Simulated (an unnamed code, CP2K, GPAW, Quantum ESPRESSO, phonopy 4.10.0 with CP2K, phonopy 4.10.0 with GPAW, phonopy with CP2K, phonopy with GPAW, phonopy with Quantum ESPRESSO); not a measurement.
# TlSnCl3 (Pm-3m): zone-centre modes from displaced atoms, part 2 of 2

Aim: the zone-centre modes of TlSnCl3 (Pm-3m) from the forces on displaced atoms, in more than one program.

Quantum ESPRESSO 7.5; DFT LDA, scalar-relativistic, plane waves, PseudoDojo norm-conserving pseudopotentials (first level; the others are named where they enter).

So far, highest optical zone-centre mode (no LO-TO term) (cm⁻¹): step 5 (from forces to phonons, Quantum ESPRESSO LDA (own cell)) 135.

The structure was built from a prototype and need not be the compound's stable phase.

**7. From forces to phonons, CP2K LDA DZVP-MOLOPT-SR-GTH**

Level of this step: DFT LDA, Gaussian and plane waves, DZVP-MOLOPT-SR-GTH basis, GTH pseudopotentials (phonopy 4.10.0 with CP2K).

File phonons.py:

```python
import numpy as np
import phonopy

ph = phonopy.load('phonopy_disp.yaml', produce_fc=False, is_nac=False)
f = np.load('forces.npy')
ph.forces = f - f.mean(axis=1, keepdims=True)
ph.produce_force_constants()
ph.symmetrize_force_constants()
ph.run_qpoints([[0, 0, 0]])
print('THz', np.round(ph.qpoints.frequencies[0], 3))
ph.set_irreps([0, 0, 0], degeneracy_tolerance=0.05)
ph.show_irreps()
```

The run is started by

```console
python phonons.py
```

The program printed:

```text
THz [-2.293 -2.293 -2.293 -1.818 -1.818 -1.818 -0.     0.     0.     0.481
  0.481  0.481  3.303  3.303  3.303]

-------------------------------
  Irreducible representations
-------------------------------
q-point: [0. 0. 0.]
Point group: m-3m
Point group at q-point: m-3m

Original rotation matrices:

     1         2         3         4         5         6
 --------  --------  --------  --------  --------  --------
  1  0  0  -1  0  0   0 -1  0   0  1  0  -1  0  0   1  0  0
  0  1  0   0 -1  0   1  0  0  -1  0  0   0 -1  0   0  1  0
  0  0  1   0  0 -1   0  0  1   0  0 -1   0  0  1   0  0 -1

     7         8         9        10        11        12
 --------  --------  --------  --------  --------  --------
  0  1  0   0 -1  0   1  0  0  -1  0  0   0 -1  0   0  1  0
 -1  0  0   1  0  0   0 -1  0   0  1  0  -1  0  0   1  0  0
  0  0  1   0  0 -1   0  0 -1   0  0  1   0  0 -1   0  0  1

    13        14        15        16        17        18
 --------  --------  --------  --------  --------  --------
 -1  0  0   1  0  0   0  1  0   0 -1  0   0  0  1   0  0 -1
  0  1  0   0 -1  0   1  0  0  -1  0  0   1  0  0  -1  0  0
  0  0 -1   0  0  1   0  0 -1   0  0  1   0  1  0   0 -1  0

    19        20        21        22        23        24
 --------  --------  --------  --------  --------  --------
  0  0  1   0  0 -1   0  0  1   0  0 -1   0  0  1   0  0 -1
  0 -1  0   0  1  0  -1  0  0   1  0  0   0  1  0   0 -1  0
  1  0  0  -1  0  0   0 -1  0   0  1  0  -1  0  0   1  0  0

    25        26        27        28        29        30
 --------  --------  --------  --------  --------  --------
  0  0 -1   0  0  1   0  0 -1   0  0  1   0  0 -1   0  0  1
  1  0  0  -1  0  0   0 -1  0   0  1  0  -1  0  0   1  0  0
  0 -1  0   0  1  0  -1  0  0   1  0  0   0  1  0   0 -1  0

    31        32        33        34        35        36
 --------  --------  --------  --------  --------  --------
  0  0 -1   0  0  1   0  1  0   0 -1  0   1  0  0  -1  0  0
[...]
37        38        39        40        41        42
 --------  --------  --------  --------  --------  --------
[...]
43        44        45        46        47        48
 --------  --------  --------  --------  --------  --------
[...]
Transformation matrix:

 1.000  0.000  0.000
 0.000  1.000  0.000
 0.000  0.000  1.000

Rotation matrices after transformation matrix:

     E         i        C4        S4       C4^2       sgh
 --------  --------  --------  --------  --------  --------
[...]
C4        S4       C4^2       sgh       C2        sgd
 --------  --------  --------  --------  --------  --------
[...]
C4^2       sgh       C2        sgd       C3        S6
 --------  --------  --------  --------  --------  --------
[...]
C2        sgd       C3        S6        C4        S4
 --------  --------  --------  --------  --------  --------
[...]
C3        S6        C2        sgd       C3        S6
 --------  --------  --------  --------  --------  --------
[...]
C4        S4        C3        S6        C4        S4
 --------  --------  --------  --------  --------  --------
[...]
0  1  0   0 -1  0   0  0  1   0  0 -1   0  0  1   0  0 -1
  1  0  0  -1  0  0   1  0  0  -1  0  0   0 -1  0   0  1  0

    C3        S6        C2        sgd       C3        S6
 --------  --------  --------  --------  --------  --------
  0 -1  0   0  1  0  -1  0  0   1  0  0   0 -1  0   0  1  0
  0  0  1   0  0 -1   0  0  1   0  0 -1   0  0 -1   0  0  1
 -1  0  0   1  0  0   0  1  0   0 -1  0   1  0  0  -1  0  0

    C2        sgd       C3        S6        C4        S4
 --------  --------  --------  --------  --------  --------
 -1  0  0   1  0  0   0  1  0   0 -1  0   1  0  0  -1  0  0
  0  0 -1   0  0  1   0  0 -1   0  0  1   0  0 -1   0  0  1
  0 -1  0   0  1  0  -1  0  0   1  0  0   0  1  0   0 -1  0

Character table:

  1 (  -2.293): T1u
    ( 3,   0.0) ( 3, 180.0) ( 1,   0.0) ( 1, 180.0) ( 1, 180.0) ( 1,   0.0)
    ( 1,   0.0) ( 1, 180.0) ( 1, 180.0) ( 1,   0.0) ( 1, 180.0) ( 1,   0.0)
    ( 1, 180.0) ( 1,   0.0) ( 1, 180.0) ( 1,   0.0) ( 0,   0.0) ( 0,   0.0)
    ( 1, 180.0) ( 1,   0.0) ( 0,   0.0) ( 0,   0.0) ( 1,   0.0) ( 1, 180.0)
    ( 0,   0.0) ( 0,   0.0) ( 1, 180.0) ( 1,   0.0) ( 0,   0.0) ( 0,   0.0)
    ( 1,   0.0) ( 1, 180.0) ( 0,   0.0) ( 0,   0.0) ( 1,   0.0) ( 1, 180.0)
    ( 0,   0.0) ( 0,   0.0) ( 1, 180.0) ( 1,   0.0) ( 0,   0.0) ( 0,   0.0)
    ( 1, 180.0) ( 1,   0.0) ( 0,   0.0) ( 0,   0.0) ( 1,   0.0) ( 1, 180.0)

  4 (  -1.818): T2u
    ( 3,   0.0) ( 3, 180.0) ( 1, 180.0) ( 1,   0.0) ( 1, 180.0) ( 1,   0.0)
    ( 1, 180.0) ( 1,   0.0) ( 1, 180.0) ( 1,   0.0) ( 1,   0.0) ( 1, 180.0)
    ( 1, 180.0) ( 1,   0.0) ( 1,   0.0) ( 1, 180.0) ( 0,   0.0) ( 0,   0.0)
    ( 1,   0.0) ( 1, 180.0) ( 0,   0.0) ( 0,   0.0) ( 1, 180.0) ( 1,   0.0)
    ( 0,   0.0) ( 0,   0.0) ( 1,   0.0) ( 1, 180.0) ( 0,   0.0) ( 0,   0.0)
    ( 1, 180.0) ( 1,   0.0) ( 0,   0.0) ( 0,   0.0) ( 1, 180.0) ( 1,   0.0)
    ( 0,   0.0) ( 0,   0.0) ( 1,   0.0) ( 1, 180.0) ( 0,   0.0) ( 0,   0.0)
    ( 1,   0.0) ( 1, 180.0) ( 0,   0.0) ( 0,   0.0) ( 1, 180.0) ( 1,   0.0)

  7 (  -0.000): T1u
[...]
10 (   0.481): T1u
[...]
13 (   3.303): T1u
    ( 3,   0.0) ( 3, 180.0) ( 1,   0.0) ( 1, 180.0) ( 1, 180.0) ( 1,   0.0)
    ( 1,   0.0) ( 1, 180.0) ( 1, 180.0) ( 1,   0.0) ( 1, 180.0) ( 1,   0.0)
    ( 1, 180.0) ( 1,   0.0) ( 1, 180.0) ( 1,   0.0) ( 0,   0.0) ( 0,   0.0)
    ( 1, 180.0) ( 1,   0.0) ( 0,   0.0) ( 0,   0.0) ( 1,   0.0) ( 1, 180.0)
    ( 0,   0.0) ( 0,   0.0) ( 1, 180.0) ( 1,   0.0) ( 0,   0.0) ( 0,   0.0)
    ( 1,   0.0) ( 1, 180.0) ( 0,   0.0) ( 0,   0.0) ( 1,   0.0) ( 1, 180.0)
    ( 0,   0.0) ( 0,   0.0) ( 1, 180.0) ( 1,   0.0) ( 0,   0.0) ( 0,   0.0)
    ( 1, 180.0) ( 1,   0.0) ( 0,   0.0) ( 0,   0.0) ( 1,   0.0) ( 1, 180.0)
```

Worked out from the results:

```
highest optical zone-centre mode (no LO-TO term) : 110.2 cm⁻¹
lowest optical zone-centre mode                  : -76.5 cm⁻¹
```

No LO-TO term; unit eigenvectors of the mass-weighted matrix. Modes at Γ, with each element's share of the kinetic energy (negative means imaginary):

```csv
mode,frequency (cm⁻¹),symmetry,Tl %,Sn %,Cl %
1,-76.5,T1u,15,0,85
2,-76.5,T1u,15,0,85
3,-76.5,T1u,15,0,85
4,-60.6,T2u,0,0,100
5,-60.6,T2u,0,0,100
6,-60.6,T2u,0,0,100
7,0.0,T1u,48,28,25
8,0.0,T1u,48,28,25
9,0.0,T1u,48,28,25
10,16.0,T1u,38,35,27
11,16.0,T1u,38,35,27
12,16.0,T1u,38,35,27
13,110.2,T1u,0,37,63
14,110.2,T1u,0,37,63
15,110.2,T1u,0,37,63
```

Displacements in mode 3 (-76.5 cm⁻¹), the largest set to 1:
```
Tl1 -0.25  0.00  0.00
Sn2 -0.04  0.00  0.00
Cl3  1.00  0.01  0.00
Cl4  1.00  0.00  0.01
Cl5 -0.38  0.01  0.01
```

Displacements in mode 12 (16.0 cm⁻¹), the largest set to 1:
```
Tl1 -0.03  0.12  0.50
Sn2  0.03 -0.15 -0.64
Cl3 -0.01  0.03 -1.00
Cl4 -0.01 -0.24  0.13
Cl5  0.05  0.03  0.13
```

The highest optical mode goes from 135 cm⁻¹ in the first level to 110 cm⁻¹ in the same cell.

**8. The two compared: Quantum ESPRESSO LDA PseudoDojo 64 (own cell) and CP2K LDA DZVP-MOLOPT-SR-GTH 800**

Both runs label their modes, so like is set beside like.

Worked out from the results:

| Quantity | Value |
| --- | --- |
| root-mean-square difference | 20.52 cm⁻¹ |
| largest difference | 28.66 cm⁻¹ |

Optical modes, paired by symmetry label. Frequencies side by side, by row:

```csv
q (reciprocal lattice),mode,Quantum ESPRESSO LDA PseudoDojo 64 (own cell) (cm⁻¹),CP2K LDA DZVP-MOLOPT-SR-GTH 800 (cm⁻¹)
0 0 0,1,-60.94,-76.5
0 0 0,2,-60.94,-76.5
0 0 0,3,-60.94,-76.5
0 0 0,4,-58.78,-60.65
0 0 0,5,-58.78,-60.65
0 0 0,6,-58.78,-60.65
0 0 0,10,44.7,16.04
0 0 0,11,44.7,16.04
0 0 0,12,44.7,16.04
0 0 0,13,135,110.2
0 0 0,14,135,110.2
0 0 0,15,135,110.2
```

The largest difference on the solved modes is 28.7 cm⁻¹, 21 % of the first level's highest frequency, on a mode that goes from 45 to 16 cm⁻¹.

**9. Displaced cells, GPAW LDA dzp**

Atomic orbitals (dzp) on a grid make a smaller and less complete basis than plane waves.

This step: DFT LDA, scalar-relativistic, numerical atomic orbitals (dzp), GPAW PAW setups (GPAW 26.7.0).

File forces.py:

```python
import os
import numpy as np
from ase.io import read, write
from gpaw import GPAW, FermiDirac
from glob import glob
from ase.parallel import parprint, world

def calculator(label):
    return GPAW(mode='lcao', basis='dzp', h=0.14, xc='LDA', kpts={'size': (4, 4, 4), 'gamma': True},
                occupations=FermiDirac(0.01), convergence={'density': 1e-7}, maxiter=200, txt=label + '.txt')

forces = []
for name in sorted(glob('POSCAR-*')):
    atoms = read(name, format='vasp')
    atoms.calc = calculator(name.replace('POSCAR', 'disp'))
    forces.append(atoms.get_forces())
    parprint(name, 'energy', round(atoms.get_potential_energy(), 6), 'eV  largest force', round(float(abs(forces[-1]).max()), 5), 'eV/A', flush=True)
if world.rank == 0:
    np.save('forces.npy', np.array(forces))
```

File POSCAR:

```
Tl Sn Cl
 1.0000000000000000
     5.3622080999999993    0.0000000000000000    0.0000000000000000
     0.0000000000000000    5.3622080999999993    0.0000000000000000
     0.0000000000000000    0.0000000000000000    5.3622080999999993
 Tl  Sn  Cl 
   1   1   3
Direct
  0.0000000000000000  0.0000000000000000  0.0000000000000000
  0.5000000000000000  0.5000000000000000  0.5000000000000000
  0.5000000000000000  0.5000000000000000  0.0000000000000000
  0.5000000000000000  0.0000000000000000  0.5000000000000000
  0.0000000000000000  0.5000000000000000  0.5000000000000000
```

File displace.py:

```python
import phonopy
from phonopy.interface.calculator import read_crystal_structure, write_supercells_with_displacements

cell, info = read_crystal_structure('POSCAR', interface_mode='vasp')
ph = phonopy.Phonopy(cell, supercell_matrix=[1, 1, 1], primitive_matrix='P')
ph.generate_displacements(distance=0.03)
write_supercells_with_displacements('vasp', ph.supercell, ph.supercells_with_displacements)
ph.save('phonopy_disp.yaml')
print(len(ph.supercells_with_displacements), 'displaced supercells of', len(ph.supercell), 'atoms')
```

The run is started by

```console
python displace.py
mpirun -n 4 gpaw python forces.py
```

The program printed:

```text
POSCAR-001 energy -17.526541 eV  largest force 0.01891 eV/A
POSCAR-002 energy -17.524788 eV  largest force 0.09822 eV/A
POSCAR-003 energy -17.525748 eV  largest force 0.05432 eV/A
```

Hardware: 4 MPI ranks of Arm Neoverse V1, shared host.

Numbers from this step:

- net force left over, by displaced cell: 9.60e-4, 0.00425, 0.00611 eV/Å

The largest force components lie between 0.019 and 0.098 eV/Å.

**10. Force constants by phonopy, GPAW LDA dzp**

phonons.py is that of step 7.

The run is started by

```console
python phonons.py
```

The program printed:

```text
THz [-2.476 -2.476 -2.476 -2.172 -2.172 -2.172 -0.    -0.     0.     0.891
  0.891  0.891  4.701  4.701  4.701]

-------------------------------
  Irreducible representations
-------------------------------
q-point: [0. 0. 0.]
Point group: m-3m
Point group at q-point: m-3m

Original rotation matrices:

     1         2         3         4         5         6
 --------  --------  --------  --------  --------  --------
  1  0  0  -1  0  0   0 -1  0   0  1  0  -1  0  0   1  0  0
  0  1  0   0 -1  0   1  0  0  -1  0  0   0 -1  0   0  1  0
  0  0  1   0  0 -1   0  0  1   0  0 -1   0  0  1   0  0 -1

     7         8         9        10        11        12
 --------  --------  --------  --------  --------  --------
[...]
13        14        15        16        17        18
 --------  --------  --------  --------  --------  --------
[...]
37        38        39        40        41        42
[...]
43        44        45        46        47        48
[...]
Transformation matrix:

 1.000  0.000  0.000
 0.000  1.000  0.000
[...]
C2        sgd       C3        S6        C4        S4
[...]
C3        S6        C2        sgd       C3        S6
[...]
C4        S4        C3        S6        C4        S4
[...]
C3        S6        C2        sgd       C3        S6
 --------  --------  --------  --------  --------  --------
[...]
C2        sgd       C3        S6        C4        S4
 --------  --------  --------  --------  --------  --------
[...]
0  0 -1   0  0  1   0  0 -1   0  0  1   0  0 -1   0  0  1
  0 -1  0   0  1  0  -1  0  0   1  0  0   0  1  0   0 -1  0

Character table:

  1 (  -2.476): T2u
    ( 3,   0.0) ( 3, 180.0) ( 1, 180.0) ( 1,   0.0) ( 1, 180.0) ( 1,   0.0)
    ( 1, 180.0) ( 1,   0.0) ( 1, 180.0) ( 1,   0.0) ( 1,   0.0) ( 1, 180.0)
    ( 1, 180.0) ( 1,   0.0) ( 1,   0.0) ( 1, 180.0) ( 0,   0.0) ( 0,   0.0)
[...]
4 (  -2.172): T1u
[...]
7 (  -0.000): T1u
[...]
10 (   0.891): T1u
[...]
13 (   4.701): T1u
[...]
( 0,   0.0) ( 0,   0.0) ( 1, 180.0) ( 1,   0.0) ( 0,   0.0) ( 0,   0.0)
    ( 1, 180.0) ( 1,   0.0) ( 0,   0.0) ( 0,   0.0) ( 1,   0.0) ( 1, 180.0)
```

Worked out from the results:

```
highest optical zone-centre mode (no LO-TO term) : 156.8 cm⁻¹
lowest optical zone-centre mode                  : -82.6 cm⁻¹
```

No LO-TO term; unit eigenvectors of the mass-weighted matrix. Modes at Γ, with each element's share of the kinetic energy (negative means imaginary):

```csv
mode,frequency (cm⁻¹),symmetry,Tl %,Sn %,Cl %
1,-82.6,T2u,0,0,100
2,-82.6,T2u,0,0,100
3,-82.6,T2u,0,0,100
4,-72.4,T1u,22,0,78
5,-72.4,T1u,22,0,78
6,-72.4,T1u,22,0,78
7,0.0,T1u,48,28,25
8,0.0,T1u,48,28,25
9,0.0,T1u,48,28,25
10,29.7,T1u,30,44,26
11,29.7,T1u,30,44,26
12,29.7,T1u,30,44,26
13,156.8,T1u,0,28,72
14,156.8,T1u,0,28,72
15,156.8,T1u,0,28,72
```

The highest optical mode goes from 135 cm⁻¹ in the first level to 157 cm⁻¹ in the same cell.

**11. The two compared: Quantum ESPRESSO LDA PseudoDojo 64 (own cell) and GPAW LDA dzp**

Worked out from the results:

| Quantity | Value |
| --- | --- |
| root-mean-square difference | 18.7 cm⁻¹ |
| largest difference | 23.82 cm⁻¹ |

Optical modes, paired by symmetry label. Frequencies side by side, by row:

```csv
q (reciprocal lattice),mode,Quantum ESPRESSO LDA PseudoDojo 64 (own cell) (cm⁻¹),GPAW LDA dzp (cm⁻¹)
0 0 0,1,-60.94,-72.44
0 0 0,2,-60.94,-72.44
0 0 0,3,-60.94,-72.44
0 0 0,4,-58.78,-82.6
0 0 0,5,-58.78,-82.6
0 0 0,6,-58.78,-82.6
0 0 0,10,44.7,29.73
0 0 0,11,44.7,29.73
0 0 0,12,44.7,29.73
0 0 0,13,135,156.8
0 0 0,14,135,156.8
0 0 0,15,135,156.8
```

The largest difference on the solved modes is 23.8 cm⁻¹, 18 % of the first level's highest frequency, on a mode that goes from 59i to 83i cm⁻¹.

**12. The ladder**

Results are set side by side.

Optical modes at the zone centre, no LO-TO term. Levels:

```csv
level,volume (Å³/atom),highest (cm⁻¹),median (cm⁻¹),lowest optical (cm⁻¹),imaginary modes
Quantum ESPRESSO LDA PseudoDojo 64 (own cell),30.84,135,-7,-60.9,6
CP2K LDA DZVP-MOLOPT-SR-GTH 800,30.84,110.2,-22.3,-76.5,6
GPAW LDA dzp,30.84,156.8,-21.4,-82.6,6
```

The highest mode spans 110.2 to 156.8 cm⁻¹ over the rows.

**13. Results**

* space group after relaxation: Pm-3m
* highest and lowest optical mode, Quantum ESPRESSO LDA PseudoDojo 64 (own cell): 135 and -61 cm⁻¹
* highest and lowest optical mode, CP2K LDA DZVP-MOLOPT-SR-GTH 800: 110 and -76 cm⁻¹
* highest and lowest optical mode, GPAW LDA dzp: 157 and -83 cm⁻¹
* highest optical zone-centre mode (no LO-TO term) (first level): 135.0 cm⁻¹

In words: With Quantum ESPRESSO LDA the optical modes of TlSnCl3 at the zone centre run from 61i to 135 cm⁻¹, so the structure is a saddle point at this level. Without the LO-TO term the highest polar mode is the transverse one. In the first level's cell, GPAW LDA dzp misses Quantum ESPRESSO LDA PseudoDojo 64 by 14 %, and CP2K LDA DZVP-MOLOPT-SR-GTH 800, the farthest, misses it by 15 % of its highest frequency (root mean square). CP2K LDA DZVP-MOLOPT-SR-GTH 800 and GPAW LDA dzp stand 20 % apart by the same measure. Imaginary modes count as negative numbers here; near zero a small change of the force constants moves a frequency far, so these shares overstate differences in soft modes and another measure could rank the levels otherwise. Every level has imaginary modes at the zone centre, so this structure is a saddle point. No LO-TO term was added to the displaced-cell results, so polar modes near Γ lack their splitting. These are harmonic frequencies at zero temperature: anharmonic shifts and linewidths and thermal expansion are left out. Spin-orbit coupling is left out, which can matter for the heavy elements here. The unnamed code's run uses PAW files made for PBE under another functional. The structure is a hypothetical one, built on a prototype.

[Host names and launcher messages were left out of these logs when they were recorded.]

[Logs are printed without paths, hosts, clocks, repeated set-up lines and the standing remarks that a program may print on its own settings, such as how far it seeks lower states.]

[Hosts, paths, dates, database ids (printed as entryN), source tags and the programs' standing remarks are cut or masked in the printed files.]
